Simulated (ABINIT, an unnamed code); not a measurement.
# Phonons of GeBr2 (Fm-3m) against volume, part 2 of 6

Aim: how the phonons of GeBr2 (Fm-3m) shift with volume.

ABINIT 10.8.3; DFT LDA, scalar-relativistic, plane waves, HGH norm-conserving pseudopotentials.

So far. Step 3 (Ground state): The cell stands at -2.3 GPa: the relaxation ran with a smoothed and higher cutoff, and the difference is a stress of the finite basis. Step 5 (Zone-centre response): The acoustic modes at Γ come out as far as 2.2 cm⁻¹ from zero, where they should vanish, a small numerical error; the Born charges miss their sum rule by 0.010 e, which is good. The lowest optical mode is imaginary, 37i cm⁻¹, an instability at this level and on this k mesh.

The structure was built from a prototype and need not be the compound's stable phase.

## Step 6: Modes with the sum rule

anaddb reads the merged derivatives, imposes the acoustic sum rule and charge neutrality, and adds the LO-TO term along chosen directions.

Input file anaddb.abi:

```
ddb_filepath "gamma_DDB"
output_file "anaddb.abo"
outdata_prefix "anaddb"
asr 1
chneut 1
enunit 2
eivec 1
nph1l 1
qph1l 0.0 0.0 0.0 1.0
dieflag 2
nph2l 3
qph2l 
    1.0 0.0 0.0 0.0
    0.0 0.0 1.0 0.0
    1.0 1.0 1.0 0.0
```

Input file mrgddb.in:

```
gamma_DDB
merged
2
dfpt_gammao_DS2_DDB
gso_DDB
```

Run with:

```
$ mrgddb < mrgddb.in > mrgddb.log
$ OMP_NUM_THREADS=1 anaddb anaddb.abi > anaddb.log
```

Numbers of over 12 decimals in the logs are rounded to 6 here.

anaddb.abo, the main output file:

```text
[banners, grids, parts of the stress and lines that vanish by symmetry left out]
-outvars_anaddb: echo values of input variables ----------------------

 Flags :
[...]
Dielectric Tensor and Effective Charges
[...]
Effective charge tensors after
[...]
Phonon wavevector (reduced coordinates) :  0.00000  0.00000  0.00000
 Phonon energies in Hartree :
[...]
Phonon energies in meV     :
- -4.562545E+00 -4.562545E+00 -4.562545E+00  0.000000E+00  0.000000E+00
-  0.000000E+00  1.648373E+01  1.648373E+01  1.648373E+01
 Phonon frequencies in cm-1    :
- -3.679941E+01 -3.679941E+01 -3.679941E+01  0.000000E+00  0.000000E+00
-  0.000000E+00  1.329502E+02  1.329502E+02  1.329502E+02
 Phonon frequencies in Thz     :
- -1.103219E+00 -1.103219E+00 -1.103219E+00  0.000000E+00  0.000000E+00
-  0.000000E+00  3.985748E+00  3.985748E+00  3.985748E+00
 Phonon energies in Kelvin  :
- -5.294614E+01 -5.294614E+01 -5.294614E+01  0.000000E+00  0.000000E+00
-  0.000000E+00  1.912857E+02  1.912857E+02  1.912857E+02
[...]
-  1  0.00000000E+00  0.00000000E+00 -2.27921959E-03
-     0.00000000E+00  0.00000000E+00  0.00000000E+00
-  2  0.00000000E+00  0.00000000E+00  1.03558058E-03
-     0.00000000E+00  0.00000000E+00  0.00000000E+00
-  3  0.00000000E+00  0.00000000E+00  1.03558058E-03
-     0.00000000E+00  0.00000000E+00  0.00000000E+00
[...]
-  1  0.00000000E+00  2.27921959E-03  0.00000000E+00
-     0.00000000E+00  0.00000000E+00  0.00000000E+00
-  2  0.00000000E+00 -1.03558058E-03  0.00000000E+00
-     0.00000000E+00  0.00000000E+00  0.00000000E+00
-  3  0.00000000E+00 -1.03558058E-03  0.00000000E+00
-     0.00000000E+00  0.00000000E+00  0.00000000E+00
[...]
-  1  2.27921959E-03  0.00000000E+00  0.00000000E+00
-     0.00000000E+00  0.00000000E+00  0.00000000E+00
-  2 -1.03558058E-03  0.00000000E+00  0.00000000E+00
-     0.00000000E+00  0.00000000E+00  0.00000000E+00
-  3 -1.03558058E-03  0.00000000E+00  0.00000000E+00
-     0.00000000E+00  0.00000000E+00  0.00000000E+00
[...]
-  1  0.00000000E+00  0.00000000E+00  1.53633150E-03
-     0.00000000E+00  0.00000000E+00  0.00000000E+00
[...]
-     0.00000000E+00  0.00000000E+00  0.00000000E+00
[...]
-     0.00000000E+00  0.00000000E+00  0.00000000E+00
[...]
-     0.00000000E+00  0.00000000E+00  0.00000000E+00
[...]
-     0.00000000E+00  0.00000000E+00  0.00000000E+00
[...]
Phonon at Gamma, with non-analyticity in the
[...]
Phonon energies in Hartree :
[...]
Phonon energies in meV     :
- -4.562545E+00 -4.562545E+00  0.000000E+00  0.000000E+00  0.000000E+00
[...]
Phonon frequencies in cm-1    :
- -3.679941E+01 -3.679941E+01  0.000000E+00  0.000000E+00  0.000000E+00
[...]
Phonon frequencies in Thz     :
- -1.103219E+00 -1.103219E+00  0.000000E+00  0.000000E+00  0.000000E+00
[...]
Phonon energies in Kelvin  :
- -5.294614E+01 -5.294614E+01  0.000000E+00  0.000000E+00  0.000000E+00
[...]
Phonon at Gamma, with non-analyticity in the
[...]
Phonon energies in Hartree :
[...]
Phonon energies in meV     :
- -4.562545E+00 -4.562545E+00  0.000000E+00  0.000000E+00  0.000000E+00
[...]
Phonon frequencies in cm-1    :
- -3.679941E+01 -3.679941E+01  0.000000E+00  0.000000E+00  0.000000E+00
[...]
Phonon frequencies in Thz     :
- -1.103219E+00 -1.103219E+00  0.000000E+00  0.000000E+00  0.000000E+00
[...]
Phonon energies in Kelvin  :
- -5.294614E+01 -5.294614E+01  0.000000E+00  0.000000E+00  0.000000E+00
[...]
Phonon at Gamma, with non-analyticity in the
[...]
Phonon energies in Hartree :
[...]
Phonon energies in meV     :
- -4.562545E+00 -4.562545E+00  0.000000E+00  0.000000E+00  0.000000E+00
[...]
Phonon frequencies in cm-1    :
- -3.679941E+01 -3.679941E+01  0.000000E+00  0.000000E+00  0.000000E+00
[...]
Phonon frequencies in Thz     :
- -1.103219E+00 -1.103219E+00  0.000000E+00  0.000000E+00  0.000000E+00
[...]
Phonon energies in Kelvin  :
- -5.294614E+01 -5.294614E+01  0.000000E+00  0.000000E+00  0.000000E+00
[...]
-  2 -8.38907966E-04  5.11043468E-04  3.27864498E-04
-     0.00000000E+00  0.00000000E+00  0.00000000E+00
-  3 -8.38907966E-04  5.11043468E-04  3.27864498E-04
-     0.00000000E+00  0.00000000E+00  0.00000000E+00
[...]
-  1  0.00000000E+00  2.45095601E-07  1.53633165E-03
-     0.00000000E+00  0.00000000E+00  0.00000000E+00
-  2  0.00000000E+00  2.44856059E-07  1.53633209E-03
-     0.00000000E+00  0.00000000E+00  0.00000000E+00
-  3  0.00000000E+00  2.44856059E-07  1.53633209E-03
-     0.00000000E+00  0.00000000E+00  0.00000000E+00
[...]
-  1  0.00000000E+00  1.53633165E-03 -2.44769322E-07
-     0.00000000E+00  0.00000000E+00  0.00000000E+00
[...]
-  2  1.85276651E-03  0.00000000E+00  0.00000000E+00
-     0.00000000E+00  0.00000000E+00  0.00000000E+00
-  3 -1.85276651E-03  0.00000000E+00  0.00000000E+00
-     0.00000000E+00  0.00000000E+00  0.00000000E+00
[...]
;  3 -5.97892917E-04 -5.97892917E-04 -5.97892917E-04
;     0.00000000E+00  0.00000000E+00  0.00000000E+00
-
```

This step gave:

```yaml
highest_optical_zone_centre_mode_no_lo_to_term: 132.9 cm⁻¹
lowest_optical_zone_centre_mode: -36.8 cm⁻¹
highest_mode_moved_by_the_lo_to_term: 167.4 cm⁻¹
```

No LO-TO term; unit eigenvectors of the mass-weighted matrix, from anaddb's displacements. Modes at Γ, with each element's share of the kinetic energy (negative means imaginary):

```
mode  frequency (cm⁻¹)  symmetry  Ge %  Br %
   1             -36.8       T1u    69    31
   2             -36.8       T1u    69    31
   3             -36.8       T1u    69    31
   4               0.0  acoustic    31    69
   5               0.0  acoustic    31    69
   6               0.0  acoustic    31    69
   7             133.0       T2g     0   100
   8             133.0       T2g     0   100
   9             133.0       T2g     0   100
```

Displacements in mode 1 (-36.8 cm⁻¹), the largest set to 1:
```
Ge1  0.00  0.00 -1.00
Br2  0.00  0.00  0.45
Br3  0.00  0.00  0.45
```

Displacements in mode 7 (133.0 cm⁻¹), the largest set to 1:
```
Ge1  0.00  0.00  0.00
Br2  0.00  0.00 -1.00
Br3  0.00  0.00  1.00
```

With imaginary modes the relaxed-ion tensors have no meaning and are not tabulated.

The rule moves no optical mode by more than 0.1 cm⁻¹.

## Step 7: Linear response on the mesh

Linear response treats each wavevector in the unit cell, with no supercell; the 2×2×2 mesh fixes the range of the force constants to be had.

Input file dfpt_q.abi:

```
ndtset 2

# wavevectors
qpt1 0.5 0.0 0.0
qpt2 0.5 0.5 0.0

# displacements
getwfk_filepath "gso_WFK"
getwfq_filepath "gso_WFK"
kptopt 3
nqpt 1
rfphon 1
rfatpol 1 3
rfdir 1 1 1
tolvrs 1.0d-10
prtwf 0

# basis, mesh and filling
ecut 20.0
ixc 7
ngkpt 6 6 6
nshiftk 1
shiftk 0.0 0.0 0.0
istwfk *1
occopt 1
nband 9
nstep 100
diemac 9.0
prtebands 0
prtgsr 0
useylm 1

# cell and atoms
acell 9.054919943 9.054919943 9.054919943
rprim 
    0.0 0.7071067812 0.7071067812
    0.7071067812 0.0 0.7071067812
    0.7071067812 0.7071067812 0.0
ntypat 2
znucl 32 35
natom 3
typat 1 2 2
xred 
    0.0 0.0 0.0
    0.25 0.25 0.25
    0.75 0.75 0.75
pp_dirpath "./pseudo"
pseudos "Ge.hgh, Br.hgh"
```

Run with:

```
$ OMP_NUM_THREADS=1 mpirun -n 4 abinit dfpt_q.abi > dfpt_q.log
```

dfpt_q.abo, the main output file:

```text
[banners, grids, parts of the stress and lines that vanish by symmetry left out]
- input  file    -> dfpt_q.abi
- output file    -> dfpt_q.abo
- root for input  files -> dfpt_qi
[...]
DATASET    1 : space group Fm -3 m (#225); Bravais cF (face-center cubic)
[...]
nfft =       64000          nkpt =         216
[...]
DATASET    2 : space group Fm -3 m (#225); Bravais cF (face-center cubic)
[...]
nfft =       64000          nkpt =         216
[...]
== DATASET  1 ==================================================================
[...]
cutoff_energies: {ecut:  20.0, pawecutdg:  -1.0, }
[...]
Exchange-correlation functional for the present dataset will be:
  LDA: Perdew-Wang 92 LSD fit to Ceperley-Alder data - ixc=7
[...]
Perturbation : displacement of atom   1   along direction   1
[...]
-ETOT  1   317.17904769430      1.543E+02 9.829E-01 2.956E+06
 ETOT  2   46.130190007910     -2.710E+02 7.183E-01 2.750E+05
 ETOT  3   4.700314     -4.143E+01 1.016E-01 2.884E+04
 ETOT  4   1.577674     -3.123E+00 4.356E-03 1.403E+03
 ETOT  5   1.462846     -1.148E-01 1.766E-04 9.343E+00
[...]
At SCF step   13       vres2   =  1.62E-12 < tolvrs=  1.00E-10 =>converged.
[...]
Perturbation : displacement of atom   1   along direction   2
[...]
-ETOT  1   29.301563915279     -1.155E+02 7.706E-01 1.002E+05
[...]
At SCF step   11       vres2   =  7.95E-12 < tolvrs=  1.00E-10 =>converged.
[...]
Perturbation : displacement of atom   2   along direction   1
[...]
-ETOT  1   1485.3940583777      7.224E+02 3.115E+00 1.336E+07
[...]
At SCF step   15       vres2   =  2.67E-11 < tolvrs=  1.00E-10 =>converged.
[...]
Perturbation : displacement of atom   2   along direction   2
[...]
-ETOT  1   296.83418122709     -4.109E+02 1.233E+00 8.742E+05
[...]
At SCF step   12       vres2   =  8.55E-11 < tolvrs=  1.00E-10 =>converged.
[...]
Phonon wavevector (reduced coordinates) :  0.50000  0.00000  0.00000
 Phonon energies in Hartree :
[...]
Phonon frequencies in cm-1    :
- -5.974257E+01 -5.974257E+01  7.610193E+01  8.097173E+01  8.097173E+01
-  1.107584E+02  1.107584E+02  1.192188E+02  1.206748E+02
[...]
== DATASET  2 ==================================================================
[...]
cutoff_energies: {ecut:  20.0, pawecutdg:  -1.0, }
[...]
Exchange-correlation functional for the present dataset will be:
  LDA: Perdew-Wang 92 LSD fit to Ceperley-Alder data - ixc=7
[...]
Perturbation : displacement of atom   1   along direction   1
[...]
-ETOT  1   138.26430183552     -1.830E+01 1.005E+00 9.391E+05
[...]
At SCF step   12       vres2   =  9.36E-13 < tolvrs=  1.00E-10 =>converged.
[...]
Perturbation : displacement of atom   2   along direction   1
[...]
-ETOT  1   1038.6035265313      2.949E+02 2.232E+00 6.578E+06
[...]
ETOT 13   2.140218      1.819E-12 1.045E-14 6.172E-10
 ETOT 14   2.140218     -1.364E-12 7.472E-16 3.895E-11
 At SCF step   14       vres2   =  3.89E-11 < tolvrs=  1.00E-10 =>converged.
[...]
Phonon wavevector (reduced coordinates) :  0.50000  0.50000  0.00000
 Phonon energies in Hartree :
[...]
Phonon frequencies in cm-1    :
- -6.939068E+01 -6.939068E+01 -5.351365E+01 -9.785059E+00 -9.785059E+00
-  1.182916E+02  1.182916E+02  1.526718E+02  1.542965E+02
[...]
strten1     0.0000000000E+00  0.0000000000E+00  0.0000000000E+00
           strten2     0.0000000000E+00  0.0000000000E+00  0.0000000000E+00
================================================================================
```

Numbers from this step:

```
lowest mode on the q mesh (acoustic ones at the zone centre apart) : -69.39 cm⁻¹
```

Frequencies (cm⁻¹) before the sum rule at the irreducible wavevectors but Γ, which is solved apart; negative means imaginary. Frequencies by wavevector:

```
q (fractions)  star  mode 1  mode 2  mode 3  mode 4  mode 5  mode 6  mode 7  mode 8  mode 9
      0.5 0 0     4  -59.74  -59.74    76.1   80.97   80.97   110.8   110.8   119.2   120.7
    0.5 0.5 0     3  -69.39  -69.39  -53.51   -9.79   -9.79   118.3   118.3   152.7   154.3
```

(Part 2 of 6 ends here.)

[Host names and launcher messages were left out of these logs when they were recorded.]

[Logs are printed without paths, hosts, clocks, repeated set-up lines and the standing remarks that a program may print on its own settings, such as how far it seeks lower states.]

[Hosts, paths, dates, database ids (printed as entryN), source tags and the programs' standing remarks are cut or masked in the printed files.]
